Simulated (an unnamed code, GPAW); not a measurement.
## 2H-VOSe under W2COS MXene, AA': dipole along the normal against field, fitted and tested on a withheld row

System: 2H-VOSe under W2COS MXene, AA', 1 Se, 1 V, 2 O, 1 S, 2 W and 1 C in the cell. Cell as run: a = 3.106, b = 3.106, c = 26.358 Å, angles 90.0, 90.0, 120.0°, 8 atoms.

Method: unnamed-code plane waves; layer without images along its normal, relaxation of atoms and in-plane cell, with D3(BJ) dispersion; induced dipole against applied field (GPAW 26.7.0 and the unnamed code). Settings shared by all rows: cutoff 500 eV. One magnetic start was tried; another order may lie lower. The layer's cell and atoms come from the relaxation; spin-orbit coupling and temperature are left out.

Results; the value marked ? is withheld:

```tsv
field (V/Å)	dipole along the normal (e·Å)
-0.2	-0.1501
-0.1	?
-0.05	-0.0671
0	-0.0397
0.05	-0.0117
0.1	0.0159
0.2	0.0712
0.3	0.1266
```

Choose a law, fit it, and give the withheld dipole along the normal (field = -0.1 V/Å).

**Law.** In a weak field the induced dipole is proportional to the field, so the points should lie on a straight line whose intercept is the permanent dipole. In symbols, p = c0 + c1 F, with dipole along the normal in e·Å.

**Fit.** Least squares on 7 rows: the means are 0.0571429 for F and -0.00784286 for the value; the sums about the means are Sxx = 0.162143 and Sxy = 0.0897371. So c1 = Sxy/Sxx = 0.553445 and c0 = -0.00784286 − c1 × 0.0571429 = -0.039468.

```tsv
field (V/Å)	computed	fit	computed − fit
-0.2	-0.1501	-0.15016	0.00006
-0.05	-0.0671	-0.06714	0.00004
0	-0.0397	-0.03947	-0.00023
0.05	-0.0117	-0.01180	0.00010
0.1	0.0159	0.01588	0.00002
0.2	0.0712	0.07122	-0.00002
0.3	0.1266	0.12657	0.00003
```

The slope, 0.553 e Å²/V, is the response of the cell; times 14.40 eV Å it is a polarisability volume α of 7.97 Å³. Over the cell's area of 8.354 Å², 4πα/A = 12 Å, which in a slab model is d (1 − 1/ε).

**Prediction.** At field = -0.1 V/Å the law predicts -0.09481 e·Å. The computed value is -0.0948 e·Å, within one unit of its last digit of the prediction. The row lies between fitted rows, so this is an interpolation. The miss is of the size of the rounding of the printed values.

Measured cost of this study's runs, whether or not they are used above (GPAW, whole script, PBE, spin-polarised, VW2CSeSO2, 8 atoms, k-mesh 12×12, cutoff 500 eV): 8 runs, 13 to 45 min each, on 1 thread of Arm Neoverse V2, shared host.

[Logs are printed without paths, hosts, clocks, repeated set-up lines and the standing remarks that a program may print on its own settings, such as how far it seeks lower states.]

[Hosts, paths, dates, database ids (printed as entryN), source tags and the programs' standing remarks are cut or masked in the printed files.]
